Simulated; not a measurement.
# Calculated records

```
The Ta2NS2 MXene monolayer under a gate
1.0
     3.28366    0.00000    0.00000
    -1.64183    2.84373    0.00000
     0.00000    0.00000   41.55708
S Ta N
2 2 1
Direct
  0.33333 0.66667 0.43434
  0.66667 0.33333 0.56566
  0.66667 0.33333 0.47261
  0.33333 0.66667 0.52739
  0.00000 0.00000 0.50000
# method: plane-wave DFT, PBE-D3(BJ), built-in PAW (and 1 further level or step)
# program: unnamed code
# settings of one run: cutoff 420 eV, 42×42×1 k-mesh, Fermi-Dirac occupations, smearing width 0.05 eV, 1 layers, stack Ta2NS2 MXene monolayer, gates one, above, added electrons 0, PAW set soft 2, distance from the layer to a gate 5 Å
# cost: 13 runs, 21 min in all on 4 threads of Arm Neoverse V2, shared host (the runs of this entry)
# notes: The program’s warnings: xc potential rough in thin density. The first relaxation ran with spin and lost its moment, and the later runs have none; other magnetic states were not tried. Spin-orbit coupling is left out, which matters for the bands of elements this heavy. The MXene’s terminations sit over the metal atoms of its far layer; the site over carbon or nitrogen, which some compounds prefer, was not run.
# gap with uncharged gates: none
# gate voltage at 11×10¹³ holes per cm²: -8.29 V
# gate voltage at 6×10¹³ electrons per cm²: +4.39 V
# total capacitance near 9×10¹³ holes per cm²: 2.11 µF/cm²
```

[Logs are printed without paths, hosts, clocks, repeated set-up lines and the standing remarks that a program may print on its own settings, such as how far it seeks lower states.]

[Hosts, paths, dates, database ids (printed as entryN), source tags and the programs' standing remarks are cut or masked in the printed files.]

[Maps of the electrostatic potential energy from the program leave out the sawtooth potential of an applied field or a dipole correction, so their vacuum need not be flat; planar profiles and work functions include it.]
